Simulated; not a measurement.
# Simulated STM of W(100)-(2x1)-O, hollow site, part 2 of 3

Aim: Tersoff-Hamann images and vacuum spectra of W(100)-(2x1)-O, hollow site.

Plane-wave DFT, PBE, built-in PAW (the session's first sound run).

So far, work function, upper face (eV): step 2 (relaxation) 4.06.

## Step 3: Images and spectra

This step: plane-wave DFT, PBE, built-in PAW; Tersoff-Hamann images.

In the Tersoff-Hamann model the current follows the density of the states between the Fermi level and the bias, at the tip's place. That density is a faint tail, so the mesh is dense, empty bands are added and converged tightly, and narrow windows give the spectrum.

The input, input.yaml:

```yaml
crystal:
  lattice:
    - [6.32, 0.0, 0.0]
    - [0.0, 3.16, 0.0]
    - [0.0, 0.0, 23.9630676481]
  atoms:
    - { symbol: W, position: [0.0, 0.0, 0.3547125153] }
    - { symbol: W, position: [0.5, 0.0, 0.3547125153] }
    - { symbol: W, position: [0.25, 0.5, 0.4206473123] }
    - { symbol: W, position: [0.75, 0.5, 0.4206473123] }
    - { symbol: W, position: [0.0023645378, 0.0, 0.487647944] }
    - { symbol: W, position: [0.4976354622, 0.0, 0.487647944] }
    - { symbol: W, position: [0.25, 0.5, 0.5538737729] }
    - { symbol: W, position: [0.75, 0.5, 0.5539385637] }
    - { symbol: W, position: [-0.0288367428, 0.0, 0.6194098296] }
    - { symbol: W, position: [0.5288367428, 0.0, 0.6194098296] }
    - { symbol: O, position: [0.25, 0.5, 0.6415944699] }
kpoints:
  mp_grid: { grid: [10, 20, 1] }
hamiltonian:
  xc: pbe
scf:
  occupations: { method: fermi_dirac, width: 0.05 }
  convergence: { dr2_threshold: 1.0e-09 }
  n_extra_bands: 23
efield:
  axis: 3
  dipole_correction: true
  ramp_position: 0.97
  ramp_width: 0.06
output:
  band_densities:
    - { e_range: [-0.1, 0] }
    - { e_range: [-0.5, 0] }
    - { e_range: [-1.0, 0] }
    - { e_range: [0, 0.1] }
    - { e_range: [0, 0.5] }
    - { e_range: [0, 1.0] }
    - { e_range: [-2.0, -1.8] }
    - { e_range: [-1.8, -1.6] }
    - { e_range: [-1.6, -1.4] }
    - { e_range: [-1.4, -1.2] }
    - { e_range: [-1.2, -1.0] }
    - { e_range: [-1.0, -0.8] }
    - { e_range: [-0.8, -0.6] }
    - { e_range: [-0.6, -0.4] }
    - { e_range: [-0.4, -0.2] }
    - { e_range: [-0.2, 0.0] }
    - { e_range: [0.0, 0.2] }
    - { e_range: [0.2, 0.4] }
    - { e_range: [0.4, 0.6] }
    - { e_range: [0.6, 0.8] }
    - { e_range: [0.8, 1.0] }
    - { e_range: [1.0, 1.2] }
    - { e_range: [1.2, 1.4] }
    - { e_range: [1.4, 1.6] }
    - { e_range: [1.6, 1.8] }
    - { e_range: [1.8, 2.0] }
  band_residual_tolerance: 0.0001
  dos: { projected: true, e_range: [-5, 4] }
  write_potential: true
  write_density: true
  volumetric_format: npy
```

Launch:

```console
$ dft run input.yaml --threads 4 --pin off --max-ram 6144MiB --backend cpu --events-out ev --progress --plain --runs-dir out
```

Numbers of over 12 decimals in the logs are rounded to 6 here.

The log of the run:

```text
[...]
Crystal: 11 atoms, lattice volume = 478.571 Å³
Basis set: ecut = 420 eV, 9371 PW (Γ)
Bands: 96, of which v1, the nominal top of the filled ones, is band 73 counted from 1 (72 counted from 0)
Symmetry: 4 space group operations
[...]
k-points: 66 of 200
[...]
SCF iter   1: F=—  HF=-104406.242699 eV  |F-HF|=—  |Δ(HF+E_count)|=         —  Δρ=6.14e-3  dr2=4.85e-1  ethr=1.77e-3  p=0.008 e·Å  D=2.84e-3 V/Å  ΔV_dip=-0.07 eV  dr2_dipole=2.13e-2  V_vac-E_F(+/−)=4.25/4.32 eV  ⟨swp⟩=8.5  Hψ=29362  notcnv=0  defer=254
[...]
SCF iter  12: F=-104406.195886 eV  HF=-104406.195886 eV  |F-HF|=1.31e-10  |Δ(HF+E_count)|=  2.91e-11  Δρ=1.50e-7  dr2=4.12e-10  ethr=1.00e-12  p=0.016 e·Å  D=5.91e-3 V/Å  ΔV_dip=-0.14 eV  dr2_dipole=4.98e-11  V_vac-E_F(+/−)=4.08/4.22 eV  ⟨swp⟩=17.5  Hψ=23660  notcnv=0
SCF 1 converged in 12 iterations: F = -104406.195886 eV  dr2 = 4.12e-10
[...]
NSCF: frozen V_eff on 17 k-points
efield: sawtooth ramp at fractional position 0.9700 (kept from the solve that this one continues, or follows in the run), width 0.0600; the density the first Hamiltonian is built on has a dipole p = 0.016 e·Å; the dipole correction subtracts the counter field D = 5.91e-3 V/Å, which shifts the + side's vacuum level by -0.14 eV against the − side's; the planar-averaged density in the ramp window peaks in size at 2.7e-6 e/Å³
[...]
SCF converged after 12 iterations
Free energy (F): -104406.195886 eV
[...]
Internal energy: -104406.118749 eV  (E = F + TS)
E sigma→0 (E₀):  -104406.157317 eV
Entropy (-TS):   -0.077137 eV (-7.012 meV/atom)
Fermi energy:    5.015704 eV
Dipole field:    D = 0.005901 V/Å  (p = 0.015607 e·Å, saw-weighted, corrected)
Work function:   Φ+ = 4.0798 eV   Φ− = 4.2212 eV
[...]
--- Band table (eV; the first three rows and the last of 66) ---
  k-point 0: bands = [... 69 lower, 4.3332, 4.5030, 4.5337, 4.7297, 5.0097, 5.0817, 5.1950, 5.3997, ... 19 higher]
  k-point 1: bands = [... 69 lower, 4.4238, 4.5065, 4.6255, 4.7245, 4.8090, 5.2073, 5.3537, 5.3963, ... 19 higher]
  k-point 2: bands = [... 69 lower, 4.4874, 4.5293, 4.6467, 4.7721, 4.8859, 5.1223, 5.1777, 5.3711, ... 19 higher]
  k-point 65: bands = [... 69 lower, 3.9598, 4.7231, 4.7946, 5.5862, 5.7694, 5.9170, 5.9550, 6.2528, ... 19 higher]
--- Band densities, each state counted as filled ---
  window                                       electrons  max residual (eV)  cut levels
  e_range: [-0.1, 0]                            0.950000             5.4e-6           0
  e_range: [-0.5, 0]                            5.170000             5.4e-6           0
  e_range: [-1, 0]                              9.090000             5.4e-6           0
  e_range: [0, 0.1]                             0.910000             1.8e-5           0
  e_range: [0, 0.5]                             4.560000             3.9e-5           0
  e_range: [0, 1]                               9.560000             3.9e-5           0
  e_range: [-2, -1.8]                           2.300000             2.9e-6           0
  e_range: [-1.8, -1.6]                         2.060000             2.8e-6           0
  e_range: [-1.6, -1.4]                         2.170000             2.9e-6           0
  e_range: [-1.4, -1.2]                         1.730000             2.9e-6           0
  e_range: [-1.2, -1]                           1.740000             2.8e-6           0
  e_range: [-1, -0.8]                           2.090000             3.0e-6           0
  e_range: [-0.8, -0.6]                         0.980000             3.0e-6           0
  e_range: [-0.6, -0.4]                         1.820000             3.0e-6           0
  e_range: [-0.4, -0.2]                         2.310000             3.1e-6           0
  e_range: [-0.2, 0]                            1.890000             5.4e-6           0
  e_range: [0, 0.2]                             1.860000             2.6e-5           0
  e_range: [0.2, 0.4]                           1.660000             3.9e-5           0
  e_range: [0.4, 0.6]                           2.230000             3.4e-5           0
  e_range: [0.6, 0.8]                           2.160000             3.3e-5           0
  e_range: [0.8, 1]                             1.650000             3.5e-5           0
  e_range: [1, 1.2]                             2.450000             3.5e-5           0
  e_range: [1.2, 1.4]                           2.700000             3.4e-5           0
  e_range: [1.4, 1.6]                           2.670000             3.5e-5           0
  e_range: [1.6, 1.8]                           3.420000             2.8e-5           0
  e_range: [1.8, 2]                             2.880000             2.9e-5           0
```

Run time: 3.6 min. Hardware: 4 threads of Arm Neoverse V1, shared host; peak memory 3.3 GiB.

Reading the cycles: dr2 is the Hartree energy of the density residual (eV), the measure of convergence; HF is the Harris–Foulkes estimate of the energy, which meets the free energy F at convergence.

Numbers from this step:

```yaml
energy_at_zero_smearing: -104406.1573 eV
work_function_upper_face: 4.080 eV
work_function_lower_face: 4.221 eV
dipole_along_the_normal: 0.01561 e·Å
decay_constant_at_minus_0p1_v: 1.067 Å⁻¹
decay_constant_at_minus_0p5_v: 1.071 Å⁻¹
decay_constant_at_minus_1_v: 1.078 Å⁻¹
decay_constant_at_plus_0p1_v: 1.077 Å⁻¹
decay_constant_at_plus_0p5_v: 1.063 Å⁻¹
decay_constant_at_plus_1_v: 1.007 Å⁻¹
step_between_the_vacuum_levels: -0.1414 eV
```

Tip height over the top atom over a1 and a2. Constant current at the density 1.946e-05 e/Å^3, sample bias +0.5 V.

Ten even steps from '_' (3.39 Å) to '@' (4.24 Å):
```
##**++--::..__..--==**##%%%%@@@@@@@@@@@@@@%%##
##**++--::____..--==++##%%%%@@@@@@@@@@@@@@%%##
##**==--::____..--==++##%%%%@@@@@@@@@@@@@@%%##
##**==--..____..--==++##%%%%@@@@@@@@@@@@@@%%##
##**==--..____..::==++####%%@@@@@@@@@@@@@@%%##
##**==--..____..::==++**##%%@@@@@@@@@@@@@@%%##
##**==--..____..::==++**##%%@@@@@@@@@@@@@@%%##
##**==--..____..::==++**##%%@@@@@@@@@@@@@@%%##
##++==--..____..::==++**##%%@@@@@@@@@@@@%%%%##
##++==--..____..::==++**##%%@@@@@@@@@@@@%%%%##
##++==::..____..::==++**##%%@@@@@@@@@@@@%%%%##
##++==::..____..::==++**##%%@@@@@@@@@@@@%%%%##
##++==::..____..::==++**##%%@@@@@@@@@@@@%%%%##
##++==--..____..::==++**##%%@@@@@@@@@@@@%%%%##
##++==--..____..::==++**##%%@@@@@@@@@@@@%%%%##
##**==--..____..::==++**##%%@@@@@@@@@@@@@@%%##
##**==--..____..::==++**##%%@@@@@@@@@@@@@@%%##
##**==--..____..::==++**##%%@@@@@@@@@@@@@@%%##
##**==--..____..::==++####%%@@@@@@@@@@@@@@%%##
##**==--..____..--==++##%%%%@@@@@@@@@@@@@@%%##
##**==--::____..--==++##%%%%@@@@@@@@@@@@@@%%##
##**++--::____..--==++##%%%%@@@@@@@@@@@@@@%%##
##**++--::..__..--==**##%%%%@@@@@@@@@@@@@@%%##
##**++--::..__..--==**##%%%%@@@@@@@@@@@@@@%%##
```
Columns: a1 from 0 to 0.978; rows upwards: a2 from 0 to 0.958.

Tip height over the top atom over a1 and a2. Constant current at the density 6.821e-05 e/Å^3, sample bias +1 V.

Ten even steps from '0' (3.62 Å) to '9' (4.19 Å):
```
76532112346788999999987
76532112346788999999987
76432112345788999999987
76432111345678999999987
76432111245678999999887
65431001245678899999887
65421001245678899998887
65421001235678889998877
65421000235677888988876
65321000234677888888876
65321000234667888888876
65321000234667888888876
65321000234667888888876
65321000234677888888876
65421000235677888988876
65421001235678889998877
65421001245678899998887
65431001245678899999887
76432111245678999999887
76432111345678999999987
76432112345788999999987
76532112346788999999987
76532112346788999999987
76532112346788999999987
```
Columns: a1 from 0 to 0.978; rows upwards: a2 from 0 to 0.958.

Tip height over the top atom over a1 and a2. Constant current at the density 5.795e-06 e/Å^3, sample bias -0.1 V.

Ten even steps from '0' (3.44 Å) to '9' (4.23 Å):
```
75431001245678999999987
75431001245678999999987
75431001245678999999987
75431001245678999999987
75431001245678999999987
75431001245678999999987
75421001245678999999987
65421001245678999999987
65421001245678999999987
65421000235678999999887
65421000235678999999887
65421000235678999999887
65421000235678999999887
65421000235678999999887
65421001245678999999987
65421001245678999999987
75421001245678999999987
75431001245678999999987
75431001245678999999987
75431001245678999999987
75431001245678999999987
75431001245678999999987
75431001245678999999987
75431001245678999999987
```
Columns: a1 from 0 to 0.978; rows upwards: a2 from 0 to 0.958.

Tip height over the top atom over a1 and a2. Constant current at the density 3.241e-05 e/Å^3, sample bias -1 V.

Values in Å, 12 rows by 16 columns, each cell a mean:
```
3.98 3.86 3.70 3.58 3.54 3.63 3.77 3.93 4.03 4.13 4.18 4.21 4.21 4.19 4.13 4.06
3.98 3.85 3.70 3.57 3.54 3.63 3.77 3.92 4.03 4.13 4.18 4.21 4.21 4.19 4.13 4.06
3.97 3.85 3.69 3.56 3.53 3.62 3.76 3.92 4.03 4.12 4.18 4.21 4.21 4.19 4.13 4.05
3.97 3.85 3.68 3.55 3.52 3.61 3.76 3.91 4.02 4.12 4.17 4.20 4.21 4.18 4.13 4.05
3.96 3.84 3.68 3.55 3.51 3.61 3.75 3.91 4.02 4.12 4.17 4.20 4.20 4.18 4.12 4.05
3.96 3.84 3.68 3.54 3.51 3.60 3.75 3.91 4.02 4.11 4.17 4.20 4.20 4.18 4.12 4.05
3.96 3.84 3.68 3.54 3.51 3.60 3.75 3.91 4.02 4.11 4.17 4.20 4.20 4.18 4.12 4.05
3.97 3.84 3.68 3.55 3.51 3.61 3.75 3.91 4.02 4.12 4.17 4.20 4.20 4.18 4.12 4.05
3.97 3.85 3.69 3.56 3.52 3.62 3.76 3.92 4.02 4.12 4.18 4.21 4.21 4.18 4.13 4.05
3.97 3.85 3.69 3.57 3.53 3.62 3.76 3.92 4.03 4.12 4.18 4.21 4.21 4.19 4.13 4.06
3.98 3.86 3.70 3.57 3.54 3.63 3.77 3.92 4.03 4.13 4.18 4.21 4.21 4.19 4.13 4.06
3.98 3.86 3.70 3.58 3.54 3.63 3.77 3.93 4.03 4.13 4.18 4.21 4.22 4.19 4.14 4.06
```
Columns: a1 from 0 to 0.978; rows upwards: a2 from 0 to 0.958.

Density over a1 and a2. Constant height 4 Å over the top atom, sample bias +0.1 V.

Values in units of 1e-6 e/Å³, 12 rows by 16 columns, each cell a mean:
```
3.7 2.7 1.9 1.4 1.3 1.6 2.2 3.2 4.2 5.3 6.0 6.5 6.5 6.2 5.4 4.5
3.7 2.7 1.9 1.4 1.3 1.6 2.2 3.2 4.2 5.3 6.0 6.5 6.5 6.1 5.4 4.5
3.6 2.7 1.9 1.4 1.3 1.6 2.2 3.2 4.2 5.2 6.0 6.4 6.5 6.1 5.3 4.4
3.6 2.7 1.8 1.4 1.3 1.6 2.2 3.2 4.1 5.2 5.9 6.4 6.4 6.1 5.3 4.4
3.6 2.7 1.8 1.4 1.3 1.6 2.2 3.2 4.1 5.2 5.9 6.4 6.4 6.0 5.3 4.4
3.6 2.7 1.8 1.4 1.3 1.6 2.2 3.2 4.1 5.2 5.9 6.4 6.4 6.0 5.3 4.4
3.6 2.7 1.8 1.4 1.3 1.6 2.2 3.2 4.1 5.2 5.9 6.4 6.4 6.0 5.3 4.4
3.6 2.7 1.8 1.4 1.3 1.6 2.2 3.2 4.1 5.2 5.9 6.4 6.4 6.1 5.3 4.4
3.6 2.7 1.9 1.4 1.3 1.6 2.2 3.2 4.1 5.2 6.0 6.4 6.4 6.1 5.3 4.4
3.6 2.7 1.9 1.4 1.3 1.6 2.2 3.2 4.2 5.3 6.0 6.4 6.5 6.1 5.3 4.5
3.7 2.7 1.9 1.4 1.3 1.6 2.2 3.2 4.2 5.3 6.0 6.5 6.5 6.1 5.4 4.5
3.7 2.7 1.9 1.4 1.3 1.6 2.2 3.2 4.2 5.3 6.0 6.5 6.5 6.2 5.4 4.5
```
Columns: a1 from 0 to 0.978; rows upwards: a2 from 0 to 0.958.

Local density of states 4 A over the top atom against energy, zero at the Fermi level; values in e/(Å³ eV):

```csv
energy (eV),mean over the cell,over O (atom 11),over W (atom 9)
-1.90,2.0e-6,3.9e-7,2.3e-6
-1.70,2.7e-6,4.4e-7,3.1e-6
-1.50,4.7e-6,9.4e-7,5.1e-6
-1.30,6.3e-6,2.2e-6,6.2e-6
-1.10,9.7e-6,4.7e-6,9.9e-6
-0.90,1.1e-5,5.9e-6,1.1e-5
-0.70,5.9e-6,2.4e-6,5.9e-6
-0.50,3.2e-5,1.6e-5,3.2e-5
-0.30,5.4e-5,2.1e-5,5.5e-5
-0.10,5.9e-5,2.0e-5,6.0e-5
-0.05,5.8e-5,2.1e-5,5.8e-5
0.05,3.9e-5,1.2e-5,3.9e-5
0.10,4.1e-5,1.3e-5,4.2e-5
0.30,3.6e-5,1.3e-5,3.8e-5
0.50,6.3e-5,2.1e-5,6.9e-5
0.70,1.2e-4,8.5e-5,1.4e-4
0.90,7.7e-5,4.4e-5,9.2e-5
1.10,8.4e-5,5.3e-5,1.0e-4
1.30,9.2e-5,9.4e-5,1.2e-4
1.50,1.1e-4,1.4e-4,1.4e-4
1.70,1.6e-4,1.9e-4,2.0e-4
1.90,9.7e-5,9.1e-5,1.2e-4
```

States from 0 to 0.5 eV. The planar mean of the window's density by height over the top atom:

```
height over the top atom (Å)  planar mean of the window's density (e/Å³)
                        1.50                                     0.00290
                        1.75                                     0.00183
                        2.00                                     0.00114
                        2.25                                      7.0e-4
                        2.50                                      4.3e-4
                        2.75                                      2.6e-4
                        3.00                                      1.6e-4
                        3.25                                      9.4e-5
                        3.50                                      5.6e-5
                        3.75                                      3.3e-5
                        4.00                                      1.9e-5
                        4.25                                      1.1e-5
                        4.50                                      6.6e-6
                        4.75                                      3.9e-6
                        5.00                                      2.2e-6
                        5.25                                      1.3e-6
                        5.50                                      7.5e-7
                        5.75                                      4.3e-7
                        6.00                                      2.5e-7
                        6.25                                      1.4e-7
                        6.50                                      8.2e-8
                        6.75                                      4.7e-8
                        7.00                                      2.7e-8
```

Projected DOS per atom over height of the atomic layer and energy from the Fermi level. Layers: W2 W2 W2 W2 W2 O from below.

Ten even steps from '0' (0.11 states/eV) to '9' (2.49 states/eV), each cell a mean:
```
475640
245540
235430
344440
644470
634260
422160
412160
611140
911130
510120
421260
422240
434340
444330
555330
465551
133541
243421
453310
233201
013200
```
Columns: height of the atomic layer (Å) from 8.5 to 15.4 (not evenly spaced); rows upwards: energy from the Fermi level (eV) from -4.97 to 3.36.

Band density in the ca plane at fractional y = 0.500, with atoms of W and O within 0.2 Å of it.

Values in units of 1e-2 Å⁻³, 9 rows by 16 columns, each cell a mean:
```
0.5 0.5 0.2 0.2 0.1 0.1 0.3 0.2 0.5 0.2 0.0 0.0 0.0 0.0 0.0 0.0
0.2 0.2 0.4 0.5 0.2 0.2 0.5 0.1 0.2 0.2 0.1 0.0 0.0 0.0 0.0 0.0
0.2 0.2 0.4 0.6 0.2 0.2 0.4 0.1 0.2 0.2 0.1 0.0 0.0 0.0 0.0 0.0
0.4 0.5 0.3 0.3 0.1 0.1 0.4 0.2 0.4 0.2 0.1 0.0 0.0 0.0 0.0 0.0
0.6 0.6 0.2 0.2 0.1 0.1 0.2 0.3 0.4 0.2 0.0 0.0 0.0 0.0 0.0 0.0
0.4 0.3 0.3 0.4 0.1 0.2 0.8 0.2 0.2 0.0 0.0 0.0 0.0 0.0 0.0 0.0
0.2 0.2 0.3 0.6 0.2 0.4 0.7 0.4 1.5 0.1 0.0 0.0 0.0 0.0 0.0 0.0
0.3 0.3 0.3 0.5 0.2 0.3 0.8 0.2 0.3 0.1 0.0 0.0 0.0 0.0 0.0 0.0
0.5 0.5 0.2 0.2 0.1 0.1 0.3 0.3 0.4 0.1 0.0 0.0 0.0 0.0 0.0 0.0
```
Columns run along c (16.0 Å, from fractional 0.30 to 0.96 of the cell), rows up along a (6.3 Å). Atoms in or near the plane, at fractional coordinates: W at (0.42, 0.25), W at (0.42, 0.75), W at (0.55, 0.25), W at (0.55, 0.75), O at (0.64, 0.25).

Band density in the ca plane at fractional y = 0.500, with atoms of W and O within 0.2 Å of it.

Values in Å⁻³, 9 rows by 16 columns, each cell a mean:
```
0.022 0.030 0.015 0.012 0.008 0.008 0.010 0.009 0.020 0.010 0.002 0.000 0.000 0.000 0.000 0.000
0.010 0.014 0.030 0.041 0.009 0.017 0.025 0.007 0.009 0.009 0.003 0.000 0.000 0.000 0.000 0.000
0.009 0.012 0.028 0.041 0.008 0.016 0.024 0.007 0.008 0.009 0.003 0.000 0.000 0.000 0.000 0.000
0.019 0.026 0.020 0.017 0.009 0.011 0.014 0.009 0.018 0.010 0.002 0.000 0.000 0.000 0.000 0.000
0.026 0.035 0.009 0.006 0.007 0.004 0.007 0.011 0.016 0.006 0.001 0.000 0.000 0.000 0.000 0.000
0.014 0.021 0.022 0.023 0.009 0.014 0.028 0.010 0.012 0.002 0.001 0.000 0.000 0.000 0.000 0.000
0.007 0.011 0.023 0.038 0.008 0.020 0.038 0.016 0.067 0.005 0.000 0.000 0.000 0.000 0.000 0.000
0.012 0.018 0.025 0.030 0.009 0.018 0.034 0.011 0.020 0.003 0.000 0.000 0.000 0.000 0.000 0.000
0.024 0.033 0.010 0.007 0.007 0.005 0.009 0.011 0.013 0.005 0.001 0.000 0.000 0.000 0.000 0.000
```
Columns run along c (16.0 Å, from fractional 0.30 to 0.96 of the cell), rows up along a (6.3 Å). Atoms in or near the plane, at fractional coordinates: W at (0.42, 0.25), W at (0.42, 0.75), W at (0.55, 0.25), W at (0.55, 0.75), O at (0.64, 0.25).

Band density in the ca plane at fractional y = 0.500, with atoms of W and O within 0.2 Å of it.

Values in Å⁻³, 9 rows by 16 columns, each cell a mean:
```
0.03 0.05 0.03 0.02 0.02 0.02 0.02 0.02 0.04 0.01 0.00 0.00 0.00 0.00 0.00 0.00
0.02 0.03 0.06 0.07 0.02 0.03 0.05 0.02 0.02 0.01 0.00 0.00 0.00 0.00 0.00 0.00
0.02 0.02 0.06 0.08 0.02 0.03 0.05 0.01 0.01 0.01 0.00 0.00 0.00 0.00 0.00 0.00
0.03 0.04 0.04 0.03 0.02 0.02 0.02 0.02 0.03 0.01 0.00 0.00 0.00 0.00 0.00 0.00
0.04 0.05 0.02 0.01 0.02 0.01 0.01 0.02 0.03 0.01 0.00 0.00 0.00 0.00 0.00 0.00
0.02 0.04 0.05 0.05 0.02 0.03 0.05 0.02 0.02 0.00 0.00 0.00 0.00 0.00 0.00 0.00
0.01 0.02 0.05 0.08 0.02 0.04 0.08 0.03 0.12 0.01 0.00 0.00 0.00 0.00 0.00 0.00
0.02 0.03 0.06 0.06 0.02 0.04 0.06 0.02 0.04 0.00 0.00 0.00 0.00 0.00 0.00 0.00
0.03 0.05 0.02 0.01 0.02 0.01 0.01 0.02 0.02 0.01 0.00 0.00 0.00 0.00 0.00 0.00
```
Columns run along c (16.0 Å, from fractional 0.30 to 0.96 of the cell), rows up along a (6.3 Å). Atoms in or near the plane, at fractional coordinates: W at (0.42, 0.25), W at (0.42, 0.75), W at (0.55, 0.25), W at (0.55, 0.75), O at (0.64, 0.25).

By hand: a state at energy E under a flat barrier decays with κ = 0.512 √(barrier in eV) Å⁻¹. For the window at +0.1 V the mean barrier is 4.08 − (+0.05) = 4.03 eV, so κ = 1.03 Å⁻¹ for states at the zone centre; the fit gives 1.08 Å⁻¹. It is larger, as for states with momentum along the surface, which decay faster.

Over the biases and setpoints the corrugation runs from 0.58 to 0.90 Å.

(Part 2 of 3 ends here.)

[Logs are printed without paths, hosts, clocks, repeated set-up lines and the standing remarks that a program may print on its own settings, such as how far it seeks lower states.]

[Hosts, paths, dates, database ids (printed as entryN), source tags and the programs' standing remarks are cut or masked in the printed files.]
